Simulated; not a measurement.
## meta-phenylene with thiolate ends, between Au (111) faces with adatoms

Where do the molecule's levels lie against the Fermi level, and what passes?

Calculated with an electronic-structure code; DFT PBE, plane waves, PAW; relaxation of a junction, electrodes held but for their tips, in the first sound run; inputs show where later runs differ.

### Step 1. The structure

The cell holds 86 atoms: 74 Au, 2 S, 6 C and 4 H. Cell: a = 8.825 Å, b = 8.825 Å, c = 29.584 Å, α = 90.0°, β = 90.0°, γ = 60.0°. Electrodes: Au (111) 3x3 face with an adatom; the apex atoms were set 8.304 Å apart; the free molecule is Sc1cccc(S)c1. Regions: lower lead, 37 atoms (37 Au); bridge, 12 atoms (2 S, 6 C and 4 H); upper lead, 37 atoms (37 Au). The structure is stacked along c, and the current runs across the ab planes.

### Step 2. Relaxing the junction

The bridge and the electrodes' tips relax, while 72 atoms stay at the lead's spacing, so that the ends still repeat as a lead.

File input.yaml:

```yaml
crystal:
  lattice:
    - [8.8246926292, 0.0, 0.0]
    - [4.4123463146, 7.6424079975, 0.0]
    - [0.0, 0.0, 29.5836812443]
  atoms:
    - { symbol: Au, position: [0.722222222, 0.722222222, 0.0] }
    - { symbol: Au, position: [0.722222222, 0.055555556, 0.0] }
    - { symbol: Au, position: [0.722222222, 0.388888889, 0.0] }
    - { symbol: Au, position: [0.055555556, 0.722222222, 0.0] }
    - { symbol: Au, position: [0.055555556, 0.055555556, 0.0] }
    - { symbol: Au, position: [0.055555556, 0.388888889, 0.0] }
    - { symbol: Au, position: [0.388888889, 0.722222222, 0.0] }
    - { symbol: Au, position: [0.388888889, 0.055555556, 0.0] }
    - { symbol: Au, position: [0.388888889, 0.388888889, 0.0] }
    - { symbol: Au, position: [0.833333333, 0.833333333, 0.081185877] }
    - { symbol: Au, position: [0.833333333, 0.166666667, 0.081185877] }
    - { symbol: Au, position: [0.833333333, 0.5, 0.081185877] }
    - { symbol: Au, position: [0.166666667, 0.833333333, 0.081185877] }
    - { symbol: Au, position: [0.166666667, 0.166666667, 0.081185877] }
    - { symbol: Au, position: [0.166666667, 0.5, 0.081185877] }
    - { symbol: Au, position: [0.5, 0.833333333, 0.081185877] }
    - { symbol: Au, position: [0.5, 0.166666667, 0.081185877] }
    - { symbol: Au, position: [0.5, 0.5, 0.081185877] }
    - { symbol: Au, position: [0.944444444, 0.944444444, 0.162371755] }
    - { symbol: Au, position: [0.944444444, 0.277777778, 0.162371755] }
    - { symbol: Au, position: [0.944444444, 0.611111111, 0.162371755] }
    - { symbol: Au, position: [0.277777778, 0.944444444, 0.162371755] }
    - { symbol: Au, position: [0.277777778, 0.277777778, 0.162371755] }
    - { symbol: Au, position: [0.277777778, 0.611111111, 0.162371755] }
    - { symbol: Au, position: [0.611111111, 0.944444444, 0.162371755] }
    - { symbol: Au, position: [0.611111111, 0.277777778, 0.162371755] }
    - { symbol: Au, position: [0.611111111, 0.611111111, 0.162371755] }
    - { symbol: Au, position: [0.055555556, 0.055555556, 0.243557632] }
    - { symbol: Au, position: [0.055555556, 0.388888889, 0.243557632] }
    - { symbol: Au, position: [0.055555556, 0.722222222, 0.243557632] }
    - { symbol: Au, position: [0.388888889, 0.055555556, 0.243557632] }
    - { symbol: Au, position: [0.388888889, 0.388888889, 0.243557632] }
    - { symbol: Au, position: [0.388888889, 0.722222222, 0.243557632] }
    - { symbol: Au, position: [0.722222222, 0.055555556, 0.243557632] }
    - { symbol: Au, position: [0.722222222, 0.388888889, 0.243557632] }
    - { symbol: Au, position: [0.722222222, 0.722222222, 0.243557632] }
    - { symbol: Au, position: [0.5, 0.5, 0.319060498] }
    - { symbol: S, position: [0.279083238, 0.63029554, 0.372800227] }
    - { symbol: C, position: [0.417710338, 0.556806888, 0.421120979] }
    - { symbol: C, position: [0.575780159, 0.557371168, 0.421330595] }
    - { symbol: C, position: [0.683510528, 0.500000748, 0.459407115] }
    - { symbol: C, position: [0.633150166, 0.442630459, 0.497483587] }
    - { symbol: C, position: [0.474515961, 0.443194951, 0.497693101] }
    - { symbol: C, position: [0.367294972, 0.500000953, 0.459407012] }
    - { symbol: S, position: [0.409377133, 0.369706299, 0.546013785] }
    - { symbol: H, position: [0.616406501, 0.602588386, 0.392027634] }
    - { symbol: H, position: [0.806716029, 0.500000628, 0.459407154] }
    - { symbol: H, position: [0.718993515, 0.397413155, 0.526786589] }
    - { symbol: H, position: [0.244007138, 0.500000978, 0.459406964] }
    - { symbol: Au, position: [0.5, 0.5, 0.599753624] }
    - { symbol: Au, position: [0.277777778, 0.277777778, 0.67525649] }
    - { symbol: Au, position: [0.277777778, 0.611111111, 0.67525649] }
    - { symbol: Au, position: [0.277777778, 0.944444444, 0.67525649] }
    - { symbol: Au, position: [0.611111111, 0.277777778, 0.67525649] }
    - { symbol: Au, position: [0.611111111, 0.611111111, 0.67525649] }
    - { symbol: Au, position: [0.611111111, 0.944444444, 0.67525649] }
    - { symbol: Au, position: [0.944444444, 0.277777778, 0.67525649] }
    - { symbol: Au, position: [0.944444444, 0.611111111, 0.67525649] }
    - { symbol: Au, position: [0.944444444, 0.944444444, 0.67525649] }
    - { symbol: Au, position: [0.388888889, 0.388888889, 0.756442368] }
    - { symbol: Au, position: [0.388888889, 0.722222222, 0.756442368] }
    - { symbol: Au, position: [0.388888889, 0.055555556, 0.756442368] }
    - { symbol: Au, position: [0.722222222, 0.388888889, 0.756442368] }
    - { symbol: Au, position: [0.722222222, 0.722222222, 0.756442368] }
    - { symbol: Au, position: [0.722222222, 0.055555556, 0.756442368] }
    - { symbol: Au, position: [0.055555556, 0.388888889, 0.756442368] }
    - { symbol: Au, position: [0.055555556, 0.722222222, 0.756442368] }
    - { symbol: Au, position: [0.055555556, 0.055555556, 0.756442368] }
    - { symbol: Au, position: [0.5, 0.5, 0.837628245] }
    - { symbol: Au, position: [0.5, 0.833333333, 0.837628245] }
    - { symbol: Au, position: [0.5, 0.166666667, 0.837628245] }
    - { symbol: Au, position: [0.833333333, 0.5, 0.837628245] }
    - { symbol: Au, position: [0.833333333, 0.833333333, 0.837628245] }
    - { symbol: Au, position: [0.833333333, 0.166666667, 0.837628245] }
    - { symbol: Au, position: [0.166666667, 0.5, 0.837628245] }
    - { symbol: Au, position: [0.166666667, 0.833333333, 0.837628245] }
    - { symbol: Au, position: [0.166666667, 0.166666667, 0.837628245] }
    - { symbol: Au, position: [0.611111111, 0.611111111, 0.918814123] }
    - { symbol: Au, position: [0.611111111, 0.944444444, 0.918814123] }
    - { symbol: Au, position: [0.611111111, 0.277777778, 0.918814123] }
    - { symbol: Au, position: [0.944444444, 0.611111111, 0.918814123] }
    - { symbol: Au, position: [0.944444444, 0.944444444, 0.918814123] }
    - { symbol: Au, position: [0.944444444, 0.277777778, 0.918814123] }
    - { symbol: Au, position: [0.277777778, 0.611111111, 0.918814123] }
    - { symbol: Au, position: [0.277777778, 0.944444444, 0.918814123] }
    - { symbol: Au, position: [0.277777778, 0.277777778, 0.918814123] }
kpoints:
  mp_grid: { grid: [2, 2, 1] }
scf:
  occupations: { method: fermi_dirac, width: 0.1 }
hamiltonian:
  xc: pbe
relax:
  constraints:
    - { sites: [0, 1, 2, 3, 4, 5, 6, 7, 8, 9, 10, 11, 12, 13, 14, 15, 16, 17, 18, 19, 20, 21, 22, 23, 24, 25, 26, 27, 28, 29, 30, 31, 32, 33, 34, 35, 50, 51, 52, 53, 54, 55, 56, 57, 58, 59, 60, 61, 62, 63, 64, 65, 66, 67, 68, 69, 70, 71, 72, 73, 74, 75, 76, 77, 78, 79, 80, 81, 82, 83, 84, 85] }
  f_tol: 0.05
  max_steps: 35
```

Run with:

```bash
> dft run input.yaml --threads 16 --pin off --max-ram 61440MiB --backend cuda --events-out ev --progress --plain --runs-dir out
```

Numbers of over 12 decimals in the logs are rounded to 6 here.

Log:

```text
Warning: the atoms were moved onto the symmetric positions of the space group found under crystal.symmetry.tolerance 1.0e-5 (fractional; no operation is sought that the atoms, as they stand in a round, miss by more than twice it, and no atom is moved by as much as it), and the run uses the moved positions. Before a round's move an operation carried an atom to 1.44e-5 Å from where it should land, the largest such dist [...]
[...]
SCF 1 converged in 10 iterations: F = -976414.206194 eV  dr2 = 2.77e-5
[...]
relax step   2: F+E_penalty+E_count = -976414.23037635 eV  Δ(F+E_penalty+E_count) = -2.418e-2 eV  max|allowed force component| = 1.244e0 eV/Å  Δτ_max = 0.1960 Å  (6 SCF iters, dr2 threshold 3.02e-5 eV, accepted)
[...]
SCF 4 converged in 7 iterations: F = -976414.339642 eV  dr2 = 2.89e-6
[...]
relax step   5: F+E_penalty+E_count = -976414.39361594 eV  Δ(F+E_penalty+E_count) = -2.949e-2 eV  max|allowed force component| = 6.595e-2 eV/Å  Δτ_max = 0.1000 Å  (8 SCF iters, accepted)
[...]
SCF 7 converged in 9 iterations: F = -976414.424963 eV  dr2 = 1.73e-8
[...]
relax step   8: F+E_penalty+E_count = -976414.44438697 eV  Δ(F+E_penalty+E_count) = -1.942e-2 eV  max|allowed force component| = 5.626e-2 eV/Å  Δτ_max = 0.1923 Å  (7 SCF iters, dr2 threshold 5.90e-6 eV, accepted)
[...]
SCF 10 converged in 7 iterations: F = -976414.467750 eV  dr2 = 1.62e-6
[...]
relax step  11: F+E_penalty+E_count = -976414.46836612 eV  Δ(F+E_penalty+E_count) = -6.157e-4 eV  max|allowed force component| = 2.688e-1 eV/Å  Δτ_max = 0.1861 Å  (6 SCF iters, dr2 threshold 1.02e-5 eV, accepted)
[...]
SCF 13 converged in 6 iterations: F = -976414.474133 eV  dr2 = 2.07e-8
[...]
- { symbol: Au, position: [0.055556, 0.388889, 0.243558] }
    - { symbol: Au, position: [0.055556, 0.722222, 0.243558] }
    - { symbol: Au, position: [0.388889, 0.055556, 0.243558] }
    - { symbol: Au, position: [0.388889, 0.388889, 0.243558] }
    - { symbol: Au, position: [0.388889, 0.722222, 0.243558] }
    - { symbol: Au, position: [0.722222, 0.055556, 0.243558] }
    - { symbol: Au, position: [0.722222, 0.388889, 0.243558] }
    - { symbol: Au, position: [0.722222, 0.722222, 0.243558] }
    - { symbol: Au, position: [0.495746, 0.506498, 0.316835] }
    - { symbol: S, position: [0.379470, 0.677637, 0.379900] }
    - { symbol: C, position: [0.537026, 0.573216, 0.422964] }
    - { symbol: C, position: [0.696422, 0.573395, 0.423099] }
    - { symbol: C, position: [0.811304, 0.500000, 0.459407] }
    - { symbol: C, position: [0.769817, 0.426605, 0.495715] }
    - { symbol: C, position: [0.610241, 0.426784, 0.495850] }
    - { symbol: C, position: [0.494598, 0.500000, 0.459407] }
    - { symbol: S, position: [0.557106, 0.322363, 0.538914] }
    - { symbol: H, position: [0.728056, 0.632129, 0.394907] }
    - { symbol: H, position: [0.934874, 0.500000, 0.459407] }
    - { symbol: H, position: [0.860185, 0.367871, 0.523907] }
    - { symbol: H, position: [0.371198, 0.500000, 0.459407] }
    - { symbol: Au, position: [0.502245, 0.493502, 0.601979] }
    - { symbol: Au, position: [0.277778, 0.277778, 0.675256] }
    - { symbol: Au, position: [0.277778, 0.611111111, 0.675256] }
    - { symbol: Au, position: [0.277778, 0.944444, 0.675256] }
    - { symbol: Au, position: [0.611111111, 0.277778, 0.675256] }
    - { symbol: Au, position: [0.611111, 0.611111111, 0.675256] }
    - { symbol: Au, position: [0.6111111115, 0.944444, 0.675256] }
    - { symbol: Au, position: [0.944444, 0.277778, 0.675256] }
    - { symbol: Au, position: [0.9444444445, 0.611111111, 0.675256] }
    - { symbol: Au, position: [0.944444, 0.944444, 0.675256] }
    - { symbol: Au, position: [0.388889, 0.388889, 0.756442] }
    - { symbol: Au, position: [0.388889, 0.722222, 0.756442] }
    - { symbol: Au, position: [0.388889, 0.055556, 0.756442] }
    - { symbol: Au, position: [0.722222, 0.388889, 0.756442] }
    - { symbol: Au, position: [0.722222, 0.722222, 0.756442] }
    - { symbol: Au, position: [0.722222, 0.055556, 0.756442] }
    - { symbol: Au, position: [0.055556, 0.388889, 0.756442] }
    - { symbol: Au, position: [0.055556, 0.722222, 0.756442] }
    - { symbol: Au, position: [0.055556, 0.055556, 0.756442] }
    - { symbol: Au, position: [0.5, 0.500000, 0.837628] }
    - { symbol: Au, position: [0.5, 0.833333, 0.837628] }
    - { symbol: Au, position: [0.500000, 0.166667, 0.837628] }
    - { symbol: Au, position: [0.833333, 0.500000, 0.837628] }
    - { symbol: Au, position: [0.833333, 0.833333, 0.837628] }
    - { symbol: Au, position: [0.833333, 0.166667, 0.837628] }
    - { symbol: Au, position: [0.166667, 0.500000, 0.837628] }
    - { symbol: Au, position: [0.166667, 0.833333, 0.837628] }
    - { symbol: Au, position: [0.166667, 0.166667, 0.837628] }
    - { symbol: Au, position: [0.611111, 0.611111111, 0.918814] }
    - { symbol: Au, position: [0.6111111115, 0.944444, 0.918814] }
    - { symbol: Au, position: [0.611111111, 0.277778, 0.918814] }
    - { symbol: Au, position: [0.9444444445, 0.611111111, 0.918814] }
    - { symbol: Au, position: [0.944444, 0.944444, 0.918814] }
    - { symbol: Au, position: [0.944444, 0.277778, 0.918814] }
    - { symbol: Au, position: [0.277778, 0.611111111, 0.918814] }
    - { symbol: Au, position: [0.277778, 0.944444, 0.918814] }
    - { symbol: Au, position: [0.277778, 0.277778, 0.918814] }
```

The job ended after 21 s (1 × NVIDIA GB200 with 16 threads of Arm Neoverse V2, shared host; peak memory 1.9 GiB; 56 s of CPU time).

Step by step:

```tsv
step	energy less that of the first step (eV)	largest force component (eV/Å)
1	0.0000	0.6954
2	-0.0242	1.2436
3	-0.1579	0.2448
4	-0.1334	0.7812
5	-0.1874	0.0660
6	-0.2011	0.0679
7	-0.2188	0.0768
8	-0.2382	0.0563
9	-0.2524	0.0974
10	-0.2616	0.1008
11	-0.2622	0.2688
12	-0.2665	0.0916
13	-0.2679	0.0288
```

Relaxation step 4 was tried and not accepted.

The atoms that moved most (Å):

```tsv
atom	dx	dy	dz	length
S45	1.095	-0.362	-0.210	1.172
S38	1.095	0.362	0.210	1.172
C42	1.135	-0.122	-0.052	1.143
C40	1.135	0.122	0.052	1.143
H48	1.116	-0.226	-0.085	1.141
H46	1.116	0.226	0.085	1.141
C43	1.125	-0.125	-0.055	1.134
C39	1.125	0.125	0.055	1.134
```

Numbers from this step:

| Quantity | Value |
| --- | --- |
| energy at zero smearing | -976413.8367 eV |

The largest force component on a free atom ends at 0.029 eV/Å, under the limit of 0.05. The apex atoms end 8.44 Å apart, and their nearest bridge atoms lie at 2.29 Å (Au–S) and 2.29 Å (Au–S).

(Part 1 of 3 ends here.)

[Logs are printed without paths, hosts, clocks, repeated set-up lines and the standing remarks that a program may print on its own settings, such as how far it seeks lower states.]

[Hosts, paths, dates, database ids (printed as entryN), source tags and the programs' standing remarks are cut or masked in the printed files.]
